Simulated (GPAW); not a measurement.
```xyz
7
Lattice="3.012 0.000 0.000 -1.506 2.608 0.000 0.000 0.000 25.039" Properties=species:S:1:pos:R:3 subject="Work function of ZrSi2N4 monolayer at several levels" method="GPAW, PAW setups; slab in vacuum (and 2 further levels or steps)" program="GPAW 26.7.0" settings_of_one_run="mode pw, cutoff 500 eV, PBE, k mesh (12, 12), fermi-dirac smearing, smearing width 0.05 eV, nbands 200, dipole on, probe 6.8 Å, vac 9 Å" cost="9 runs, 27 min in all on 1 thread of Intel Xeon Platinum 8375C at 2.90GHz (Ice Lake), shared host (the runs of this entry)" notes="Work functions of a gapped slab move with the place of the Fermi level in the gap; over the runs without a planted fault the highest filled level on the mesh lies 6.13 (RPBE) to 6.71 eV (vdW-DF2) under the upper vacuum level. The layer’s cell and atoms come from the relaxation; spin-orbit coupling and temperature are left out." work_function_upper_and_lower_face_fermi_level_placed_in_the_gap_by_the_smearing="5.701 and 5.709 eV" ionisation_energy_from_the_upper_face_highest_filled_level_on_the_mesh="6.26 eV" electron_affinity_from_the_upper_face_lowest_empty_kohn_sham_level_on_the_mesh="5.01 eV" dipole_along_the_normal="3.3e-4 e Å"
N     0.000    0.000    9.000
Si    0.000    1.739    9.495
N     0.000    1.739   11.247
Zr    0.000    0.000   12.519
N     0.000    1.739   13.791
Si    0.000    1.739   15.543
N     0.000    0.000   16.039
```

[Logs are printed without paths, hosts, clocks, repeated set-up lines and the standing remarks that a program may print on its own settings, such as how far it seeks lower states.]

[Hosts, paths, dates, database ids (printed as entryN), source tags and the programs' standing remarks are cut or masked in the printed files.]
